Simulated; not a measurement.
# LaH3 (model cell, started as ReO3 type): following an unstable mode, part 2 of 3

Which phase does LaH3 (model cell, started as ReO3 type) fall into along its unstable mode, and how much energy does it gain?

DFT PBE, scalar-relativistic, plane waves, PAW.

So far, highest frequency on the path or at a solved wavevector (cm⁻¹): step 2 (the dispersion) 1534. Also lowest frequency on the path (cm⁻¹): step 2 -254.

The structure was built from a prototype and need not be the compound's stable phase.

### 6. Relaxing from the distorted cell

Starting from the lowest point found, all atoms and the cell are let go, so that strain and other modes of the same symmetry can join in.

input.yaml reads:

```yaml
crystal:
  lattice:
    - [4.6307254112, 0.0, 0.0]
    - [0.0, 4.6307254112, 0.0]
    - [0.0, 0.0, 4.6307254112]
  atoms:
    - { symbol: La, position: [0.0, 0.0, 0.0] }
    - { symbol: H, position: [0.5, -0.0488636552, -0.0488636552] }
    - { symbol: H, position: [0.0, 0.5, 0.0488636552] }
    - { symbol: H, position: [0.0, 0.0488636552, 0.5] }
kpoints:
  mp_grid: { grid: [8, 8, 8] }
hamiltonian:
  xc: pbe
scf:
  occupations: { method: fixed }
output:
  forces: true
  stress: true
  eigenvalues: true
  write_density: true
  write_potential: true
  elf: true
  volumetric_format: npy
relax:
  adjacent_minimum: "off"
  f_tol: 0.002
  max_steps: 120
  cell: { stress_tol: 0.03 }
```

Run with:

```sh
> dft run input.yaml --threads 4 --pin off --max-ram 7168MiB --backend cpu --events-out ev --progress --plain --runs-dir out
```

Numbers of over 12 decimals in the logs are rounded to 6 here.

The log of the run:

```text
[...]
Crystal: 4 atoms, lattice volume = 99.300 Å³
Basis set: ecut = 420 eV, 1935 PW (Γ), exchange–correlation on 64×64×64 points (8 copies of the dense FFT grid, shifted against one another)
Bands: 11, of which v1, the nominal top of the filled ones, is band 7 counted from 1 (6 counted from 0)
Symmetry: 4 space group operations
[...]
k-points: 105 of 512 (time reversal used)
[...]
SCF iter   1: F=—  HF=-6298.253864 eV  |F-HF|=—  |Δ(HF+E_count)|=         —  Δρ=7.12e-3  dr2=5.59e-2  ethr=1.77e-3  ⟨swp⟩=3.1  Hψ=5511  notcnv=0  defer=14
[...]
SCF iter   7: F=-6298.238275 eV  HF=-6298.238275 eV  |F-HF|=2.18e-7  |Δ(HF+E_count)|=   4.74e-6  Δρ=4.11e-6  dr2=2.03e-8  ethr=7.14e-10  ⟨swp⟩=12.1  Hψ=9611  notcnv=0
SCF 1 converged in 7 iterations: F = -6298.238275 eV  dr2 = 2.03e-8
[...]
relax step   1: F+E_penalty+E_count = -6298.23827521 eV  Δ(F+E_penalty+E_count) = +0.000e0 eV  max|allowed force component| = 1.674e-2 eV/Å  Δτ_max = 0.0000 Å  P = -0.695 GPa  Ω = 99.300 Å³  (7 SCF iters, dr2 threshold 1.00e-7 eV, accepted)
Crystal: 4 atoms, lattice volume = 95.367 Å³
Basis set: ecut = 420 eV, 1859 PW (Γ), exchange–correlation on 64×64×64 points (8 copies of the dense FFT grid, shifted against one another)
[...]
iter 1 solved again at ethr=2.22e-4 eV; its pass at ethr=3.10e-3 eV (dr2=3.11e-2 eV) is discarded
[...]
SCF iter   6: F=-6298.255788 eV  HF=-6298.255787 eV  |F-HF|=7.59e-7  |Δ(HF+E_count)|=   6.72e-6  Δρ=8.67e-6  dr2=1.76e-7  ethr=2.86e-9  ⟨swp⟩=18.7  Hψ=16580  notcnv=0
the search or the solves at the SCF's close seem to have found levels that the self-consistency loop had missed (the run counts 1). By its estimate they hold under 1e-12 electrons; where the run keeps them, the occupations were computed again with them
SCF 2 converged in 6 iterations: F = -6298.255788 eV  dr2 = 1.76e-7
relax step   2: F+E_penalty+E_count = -6298.25578750 eV  Δ(F+E_penalty+E_count) = -1.751e-2 eV  max|allowed force component| = 4.783e-2 eV/Å  Δτ_max = 0.0839 Å  P = +0.035 GPa  Ω = 95.367 Å³  energy of the carried Pulay correction = +1.408e-3 eV  (6 SCF iters, dr2 threshold 4.00e-7 eV, accepted)
Crystal: 4 atoms, lattice volume = 92.431 Å³
Basis set: ecut = 420 eV, 1807 PW (Γ), exchange–correlation on 64×64×64 points (8 copies of the dense FFT grid, shifted against one another)
[...]
SCF iter   6: F=-6298.282714 eV  HF=-6298.282714 eV  |F-HF|=7.47e-9  |Δ(HF+E_count)|=   3.21e-7  Δρ=5.34e-6  dr2=2.18e-8  ethr=1.69e-9  ⟨swp⟩=18.6  Hψ=16960  notcnv=0
SCF 3 converged in 6 iterations: F = -6298.282714 eV  dr2 = 2.18e-8
relax step   3: F+E_penalty+E_count = -6298.28271367 eV  Δ(F+E_penalty+E_count) = -2.693e-2 eV  max|allowed force component| = 1.815e-2 eV/Å  Δτ_max = 0.1955 Å  P = -0.361 GPa  Ω = 92.431 Å³  energy of the carried Pulay correction = +2.496e-3 eV  (6 SCF iters, dr2 threshold 2.37e-7 eV, accepted)
[... from here on, the SCF cycles and remarks between the steps are left out ...]
relax step   4: F+E_penalty+E_count = -6298.32008551 eV  Δ(F+E_penalty+E_count) = -3.737e-2 eV  max|allowed force component| = 9.505e-2 eV/Å  Δτ_max = 0.1969 Å  P = -0.382 GPa  Ω = 87.673 Å³  energy of the carried Pulay correction = +4.333e-3 eV  (6 SCF iters, dr2 threshold 4.00e-7 eV, accepted)
relax step   5: F+E_penalty+E_count = -6298.37202478 eV  Δ(F+E_penalty+E_count) = -5.194e-2 eV  max|allowed force component| = 3.587e-2 eV/Å  Δτ_max = 0.0806 Å  P = -0.129 GPa  Ω = 83.992 Å³  energy of the carried Pulay correction = +5.821e-3 eV  (5 SCF iters, dr2 threshold 4.00e-7 eV, accepted)
relax step   6: F+E_penalty+E_count = -6298.44617729 eV  Δ(F+E_penalty+E_count) = -7.415e-2 eV  max|allowed force component| = 1.129e-1 eV/Å  Δτ_max = 0.0905 Å  P = -0.166 GPa  Ω = 80.716 Å³  energy of the carried Pulay correction = +7.196e-3 eV  (5 SCF iters, dr2 threshold 4.00e-7 eV, accepted)
relax step   7: F+E_penalty+E_count = -6298.56487329 eV  Δ(F+E_penalty+E_count) = -1.187e-1 eV  max|allowed force component| = 1.060e-1 eV/Å  Δτ_max = 0.1001 Å  P = -0.452 GPa  Ω = 77.277 Å³  energy of the carried Pulay correction = +8.694e-3 eV  (6 SCF iters, dr2 threshold 4.00e-7 eV, accepted)
relax step   8: F+E_penalty+E_count = -6298.72368698 eV  Δ(F+E_penalty+E_count) = -1.588e-1 eV  max|allowed force component| = 2.937e-1 eV/Å  Δτ_max = 0.0860 Å  P = -0.350 GPa  Ω = 73.587 Å³  energy of the carried Pulay correction = +1.037e-2 eV  (5 SCF iters, dr2 threshold 4.00e-7 eV, accepted)
relax step   9: F+E_penalty+E_count = -6298.93489584 eV  Δ(F+E_penalty+E_count) = -2.112e-1 eV  max|allowed force component| = 2.790e-1 eV/Å  Δτ_max = 0.1524 Å  P = -0.029 GPa  Ω = 69.810 Å³  energy of the carried Pulay correction = +1.216e-2 eV  (6 SCF iters, dr2 threshold 4.00e-7 eV, accepted)
relax step  10: F+E_penalty+E_count = -6299.05257979 eV  Δ(F+E_penalty+E_count) = -1.177e-1 eV  max|allowed force component| = 2.191e-1 eV/Å  Δτ_max = 0.1461 Å  P = +1.483 GPa  Ω = 66.700 Å³  energy of the carried Pulay correction = +1.369e-2 eV  (6 SCF iters, dr2 threshold 4.00e-7 eV, accepted)
relax step  11: F+E_penalty+E_count = -6299.08801539 eV  Δ(F+E_penalty+E_count) = -3.544e-2 eV  max|allowed force component| = 1.519e-1 eV/Å  Δτ_max = 0.2000 Å  P = +0.932 GPa  Ω = 65.980 Å³  energy of the carried Pulay correction = +1.406e-2 eV  (6 SCF iters, dr2 threshold 4.00e-7 eV, accepted)
relax step  12: F+E_penalty+E_count = -6299.06452225 eV  Δ(F+E_penalty+E_count) = +2.349e-2 eV  max|allowed force component| = 3.304e-1 eV/Å  Δτ_max = 0.1967 Å  P = -0.451 GPa  Ω = 67.243 Å³  energy of the carried Pulay correction = +1.342e-2 eV  (6 SCF iters, dr2 threshold 4.00e-7 eV, rejected (line search))
relax step  13: F+E_penalty+E_count = -6299.10538214 eV  Δ(F+E_penalty+E_count) = -1.737e-2 eV  max|allowed force component| = 8.446e-2 eV/Å  Δτ_max = 0.0958 Å  P = +0.206 GPa  Ω = 66.367 Å³  energy of the carried Pulay correction = +1.386e-2 eV  (9 SCF iters, accepted)
relax step  14: F+E_penalty+E_count = -6299.11447968 eV  Δ(F+E_penalty+E_count) = -9.098e-3 eV  max|allowed force component| = 5.551e-2 eV/Å  Δτ_max = 0.1000 Å  P = +0.067 GPa  Ω = 65.728 Å³  energy of the carried Pulay correction = +1.418e-2 eV  (5 SCF iters, dr2 threshold 4.00e-7 eV, accepted)
relax step  15: F+E_penalty+E_count = -6299.12120579 eV  Δ(F+E_penalty+E_count) = -6.726e-3 eV  max|allowed force component| = 1.982e-2 eV/Å  Δτ_max = 0.1459 Å  P = +0.009 GPa  Ω = 64.681 Å³  energy of the carried Pulay correction = +1.472e-2 eV  (6 SCF iters, dr2 threshold 1.93e-7 eV, accepted)
relax step  16: F+E_penalty+E_count = -6299.12151907 eV  Δ(F+E_penalty+E_count) = -3.133e-4 eV  max|allowed force component| = 1.368e-3 eV/Å  Δτ_max = 0.0180 Å  P = -0.003 GPa  Ω = 64.496 Å³  energy of the carried Pulay correction = +1.481e-2 eV  (5 SCF iters, dr2 threshold 2.46e-8 eV, accepted)
relax step  17: F+E_penalty+E_count = -6299.12155542 eV  Δ(F+E_penalty+E_count) = -3.635e-5 eV  max|allowed force component| = 4.185e-4 eV/Å  Δτ_max = 0.0043 Å  P = -0.001 GPa  Ω = 64.446 Å³  energy of the carried Pulay correction = +1.484e-2 eV  (5 SCF iters, dr2 threshold 2.58e-9 eV, accepted)
relax step  18: F+E_penalty+E_count = -6299.12025029 eV  Δ(F+E_penalty+E_count) = +1.305e-3 eV  max|allowed force component| = 5.958e-4 eV/Å  Δτ_max = 0.0000 Å  P = -0.020 GPa  Ω = 64.446 Å³  stress off target by 7.43e-2 GPa  SCF on the basis re-selected at this cell (its energy is not comparable with the rows above)  (6 SCF iters)
relax step  19: F+E_penalty+E_count = -6299.12034972 eV  Δ(F+E_penalty+E_count) = -9.943e-5 eV  max|allowed force component| = 3.459e-3 eV/Å  Δτ_max = 0.0077 Å  P = +0.037 GPa  Ω = 64.302 Å³  energy of the carried Pulay correction = +7.804e-5 eV  (5 SCF iters, dr2 threshold 1.38e-8 eV, accepted)
relax step  20: F+E_penalty+E_count = -6299.12034709 eV  Δ(F+E_penalty+E_count) = +2.630e-6 eV  max|allowed force component| = 2.435e-4 eV/Å  Δτ_max = 0.0014 Å  P = +0.002 GPa  Ω = 64.343 Å³  energy of the carried Pulay correction = +5.621e-5 eV  (4 SCF iters, dr2 threshold 1.49e-8 eV, accepted)
[...]
SCF iter   4: F=-6299.120295 eV  HF=-6299.120295 eV  |F-HF|=8.28e-11  |Δ(HF+E_count)|=   5.67e-9  Δρ=1.54e-7  dr2=6.36e-12  ethr=1.00e-12  ⟨swp⟩=6.9  Hψ=7680  notcnv=0
SCF 21 converged in 4 iterations: F = -6299.120295 eV  dr2 = 6.36e-12
relax step  21: F+E_penalty+E_count = -6299.12029469 eV  Δ(F+E_penalty+E_count) = +5.240e-5 eV  max|allowed force component| = 2.446e-4 eV/Å  Δτ_max = 0.0000 Å  P = +0.001 GPa  Ω = 64.343 Å³  stress off target by 2.18e-3 GPa  SCF on the basis re-selected at this cell (its energy is not comparable with the rows above)  (4 SCF iters)
[...]
SCF converged after 4 iterations
Free energy (F): -6299.120295 eV
[...]
Internal energy: -6299.120295 eV  (E = F + TS)
E sigma→0 (E₀):  -6299.120295 eV
Fermi energy:    4.443395 eV
[...]
--- Forces (eV/Å), atoms counted from 1 ---
  atom   1  La     0.00000000     0.00005281     0.00005281
  atom   2  H      0.00000000    -0.00007406    -0.00007406
  atom   3  H      0.00000000    -0.00022349     0.00024454
  atom   4  H     -0.00000000     0.00024454    -0.00022349
  max |Σ_I F_I| component: 2.06e-7 eV/Å
--- Stress (GPa, compression-positive) ---
        0.000199      -0.000000       0.000000
       -0.000000       0.001523      -0.000653
        0.000000      -0.000653       0.001523
  P = ⅓ Tr σ = 0.0011 GPa (0.011 kbar)
--- Band table (eV; the first three rows and the last of 105) ---
  k-point 0: bands = [... 3 lower, -10.5484, -0.1961, 1.8804, 4.3752, 6.8949, 7.0893, 7.3986, 7.4713]
  k-point 1: bands = [... 3 lower, -10.6012, 0.1120, 1.9627, 3.7991, 7.0910, 7.3890, 7.3931, 7.4536]
  k-point 2: bands = [... 3 lower, -10.6504, 0.8531, 2.1375, 3.0549, 7.3161, 7.3673, 7.3726, 7.5172]
  k-point 104: bands = [... 3 lower, -10.6318, 1.8068, 3.3872, 3.5193, 5.3263, 7.2983, 7.4624, 7.6152]
--- Relaxed structure (19 steps of the walk, 18 accepted, 2 SCFs on fresh bases) ---
  F+E_penalty+E_count = -6299.12029469 eV   max|allowed force component| = 2.446e-4 eV/Å   (the final SCF, on the basis selected at the relaxed cell)
  cell:  # Å, volume = 64.3431 Å³
    - [4.372760, 0, 0]
    - [0, 3.991937, -1.104999]
    - [0, -1.104999, 3.991937]
  atoms:
    - { symbol: La, position: [0, -0.074859, -0.074859] }
    - { symbol: H, position: [0.500000, -0.276644, -0.276644] }
    - { symbol: H, position: [0, 0.593883, 0.257620] }
    - { symbol: H, position: [0, 0.257620, 0.593883] }
```

Wall time 76 s (4 threads of Arm Neoverse V2, shared host); peak memory 0.55 GiB.

Relaxation path:

```csv
step,energy less that of the first step (eV),largest force component (eV/Å),pressure (GPa),volume (Å³)
1,0.0000,0.0167,-0.70,99.30
2,-0.0175,0.0478,0.03,95.37
3,-0.0444,0.0181,-0.36,92.43
4,-0.0818,0.0951,-0.38,87.67
5,-0.1337,0.0359,-0.13,83.99
6,-0.2079,0.1129,-0.17,80.72
7,-0.3266,0.1060,-0.45,77.28
8,-0.4854,0.2937,-0.35,73.59
9,-0.6966,0.2790,-0.03,69.81
10,-0.8143,0.2191,1.48,66.70
11,-0.8497,0.1519,0.93,65.98
12,-0.8262,0.3304,-0.45,67.24
13,-0.8671,0.0845,0.21,66.37
14,-0.8762,0.0555,0.07,65.73
15,-0.8829,0.0198,0.01,64.68
16,-0.8832,0.0014,0.00,64.50
17,-0.8833,0.0004,0.00,64.45
18*,-0.8820,0.0006,-0.02,64.45
19,-0.8821,0.0035,0.04,64.30
20,-0.8821,0.0002,0.00,64.34
21*,-0.8820,0.0002,0.00,64.34
```

Relaxation steps marked * repeat the geometry before them on a plane-wave basis chosen anew for their cell, so energy and pressure can jump there. Relaxation step 12 was tried and not accepted.

Forces are held to the 4 operations that the run works with; a distortion that breaks them can't arise in this run.

| cell as run | before | after | change |
| --- | --- | --- | --- |
| a (Å) | 4.631 | 4.373 | -5.6 % |
| b (Å) | 4.631 | 4.142 | -10.6 % |
| c (Å) | 4.631 | 4.142 | -10.6 % |
| α (°) | 90.00 | 120.95 | +34.4 % |
| volume (Å³/atom) | 24.82 | 16.09 | -35.2 % |

The atoms that moved most (Å, as changes of fractional coordinates times the final cell):

| atom | dx | dy | dz | length |
| --- | --- | --- | --- | --- |
| H2 | 0.000 | -0.658 | -0.658 | 0.930 |
| H3 | 0.000 | 0.144 | 0.730 | 0.744 |
| H4 | 0.000 | 0.730 | 0.144 | 0.744 |
| La1 | 0.000 | -0.216 | -0.216 | 0.306 |

The relaxed structure:

```xyz
4
Lattice="4.3728 0.0000 0.0000 0.0000 3.9919 -1.1050 0.0000 -1.1050 3.9919" Properties=species:S:1:pos:R:3 pbc="T T T"
La    0.0000   -0.2161   -0.2161
H     2.1864   -0.7987   -0.7987
H     0.0000    2.0861    0.3722
H     0.0000    0.3722    2.0861
```

Numbers from this step:

```
pressure          : 0.001082 GPa
gap on the k-mesh : 0.8829 eV
volume per atom   : 16.09 Å³
```

Valence density in the bc plane at fractional x = 0.000, with atoms of La and H within 0.2 Å of it. It is the smooth field of the valence electrons, not physical close to the nuclei.

Ten even steps from '_' (0.1 e/Å³) to '@' (1.7 e/Å³), each cell a mean:
```
%%@@++..__________::##@@%%%%
@@##::__________..--%%@@%%%%
##==..__________..==@@@@@@@@
--..__..::::..__..==##@@%%##
____::++**--..__..::====--::
__..--%%##--______........__
__..--++::..________________
__..::::__________....______
______________..----::______
__..__________::##**::______
----::..____::++%%++..____..
##**==::____::----::__..::++
@@@@**--..__......__..==##@@
@@@@##--____________--##@@%%
```
Columns run along b (4.1 Å), rows up along c (4.1 Å). Atoms in or near the plane, at fractional coordinates: La at (0.93, 0.93), H at (0.59, 0.26), H at (0.26, 0.59).

ELF in the bc plane at fractional x = 0.000, with atoms of La and H within 0.2 Å of it. It is the smooth field of the valence electrons, not physical close to the nuclei.

Ten even steps from '_' (0.10 × 1e-1) to '@' (9.98 × 1e-1), each cell a mean:
```
::####--....::....++%%**..__
++%%++::..--::..::**%%++__..
%%##----##%%**::==##%%**++**
**--==%%@@@@##--==##%%%%%%%%
::==@@@@@@@@##::--++####**++
::##@@@@@@@@**....--====::..
++@@@@@@@@%%--....::--::....
++%%@@@@##==..--**####**::::
::====--::..==%%@@@@@@%%--..
..::::....::##@@@@@@@@##....
++**++--..--@@@@@@@@%%--::--
%%%%##++::==@@@@@@@@==--++##
**##%%**::==%%@@##==--##%%##
::**%%++..::++++::::**%%++::
```
Columns run along b (4.1 Å), rows up along c (4.1 Å). Atoms in or near the plane, at fractional coordinates: La at (0.93, 0.93), H at (0.59, 0.26), H at (0.26, 0.59).

Electrostatic potential energy in the bc plane at fractional x = 0.000, with atoms of La and H within 0.2 Å of it. With pseudopotentials it is smooth inside the atoms' cores, unlike the true potential.

Values in eV, 14 rows by 14 columns, each cell a mean:
```
-29 -41 -21  -4   4   7   8   7   2  -6 -29 -40 -19  -5
-39 -34 -10   1   6   7   7   6  -1 -13 -37 -38 -17 -19
-32 -14   0   5   6   7   6   4  -3 -17 -38 -41 -38 -40
-13  -2   4   5   1   3   5   4  -4 -15 -32 -38 -37 -29
  1   4   2 -16 -29  -8   5   4  -1  -7 -15 -17 -13  -6
  5   6  -8 -37 -32  -3   6   5   2  -1  -4  -3  -1   2
  7   6  -8 -18  -2   6   7   6   5   4   4   4   6   7
  7   6   3   3   6   7   8   7   6   5   5   6   7   8
  6   5   4   5   6   7   7   6  -3  -8   3   7   7   7
  2   1   1   2   4   6   6  -2 -32 -29   1   6   6   4
-10 -12  -8  -3   2   5   3 -18 -37 -16   5   5   1  -4
-29 -29 -19  -8   1   4   3  -8  -8   2   4   0 -10 -21
-41 -42 -29 -12   1   5   6   6   6   4  -2 -14 -34 -41
-32 -41 -29 -10   2   6   7   7   5   1 -13 -32 -39 -29
```
Columns run along b (4.1 Å; values clipped at the 3rd and 97th percentile), rows up along c (4.1 Å). Atoms in or near the plane, at fractional coordinates: La at (0.93, 0.93), H at (0.59, 0.26), H at (0.26, 0.59).

The distorted start has space group Amm2; the relaxation ends in Amm2.

### 7. The new phase in its own primitive cell

The relaxed structure is symmetrised, reduced to its primitive cell and relaxed tightly, as its phonons need.

input.yaml reads:

```yaml
crystal:
  lattice:
    - [4.3727598411, 0.0, 0.0]
    - [0.0, 3.6040780993, 2.0413730829]
    - [0.0, -3.6040780993, 2.0413730829]
  atoms:
    - { symbol: La, position: [0.0, 0.0748588461, 0.0748588461] }
    - { symbol: H, position: [0.5, 0.2766443264, 0.2766443264] }
    - { symbol: H, position: [0.0, 0.4061170759, 0.7423797516] }
    - { symbol: H, position: [0.0, 0.7423797516, 0.4061170759] }
kpoints:
  mp_grid: { grid: [6, 8, 8] }
hamiltonian:
  xc: pbe
scf:
  occupations: { method: fixed }
output:
  forces: true
  stress: true
  eigenvalues: true
relax:
  adjacent_minimum: "off"
  f_tol: 0.001
  max_steps: 60
  cell: { stress_tol: 0.01 }
```

The log of the run:

```text
[...]
Crystal: 4 atoms, lattice volume = 64.343 Å³
Basis set: ecut = 420 eV, 1225 PW (Γ), exchange–correlation on 60×60×60 points (8 copies of the dense FFT grid, shifted against one another)
Bands: 11, of which v1, the nominal top of the filled ones, is band 7 counted from 1 (6 counted from 0)
Symmetry: 4 space group operations
[...]
k-points: 84 of 384 (time reversal used)
[...]
--- Relaxed structure (1 steps of the walk, 1 accepted, 1 SCFs on fresh bases) ---
[...]
cell:  # Å, volume = 64.3431 Å³
    - [4.3727598411, 0.0, 0.0]
    - [0.0, 3.6040780993, 2.0413730829]
    - [0.0, -3.6040780993, 2.0413730829]
  atoms:
    - { symbol: La, position: [0.0, 0.074859, 0.074859] }
    - { symbol: H, position: [0.5, 0.276644, 0.276644] }
    - { symbol: H, position: [0.0, 0.4061170759, 0.7423797516] }
    - { symbol: H, position: [0.0, 0.7423797516, 0.4061170759] }
[key lines of the parts left out:]
SCF converged after 5 iterations
Free energy (F): -6299.120274 eV
Fermi energy:    4.443416 eV
P = ⅓ Tr σ = 0.0012 GPa (0.012 kbar)
```

Run time: 3.1 s. Hardware: 4 threads; peak memory 0.42 GiB.

Little changed from the start: no atom moved by 0.005 Å and no cell edge by 0.1 %.

This step gave:

```yaml
pressure: 0.001160 GPa
direct_gap_on_mesh: 1.807 eV
```

The largest force component left is 0.34 meV/Å and the pressure is 0.001 GPa, within the tolerances set. The cell now holds 16.09 Å³/atom.

[end of part 2 of 3]

[Logs are printed without paths, hosts, clocks, repeated set-up lines and the standing remarks that a program may print on its own settings, such as how far it seeks lower states.]

[Hosts, paths, dates, database ids (printed as entryN), source tags and the programs' standing remarks are cut or masked in the printed files.]
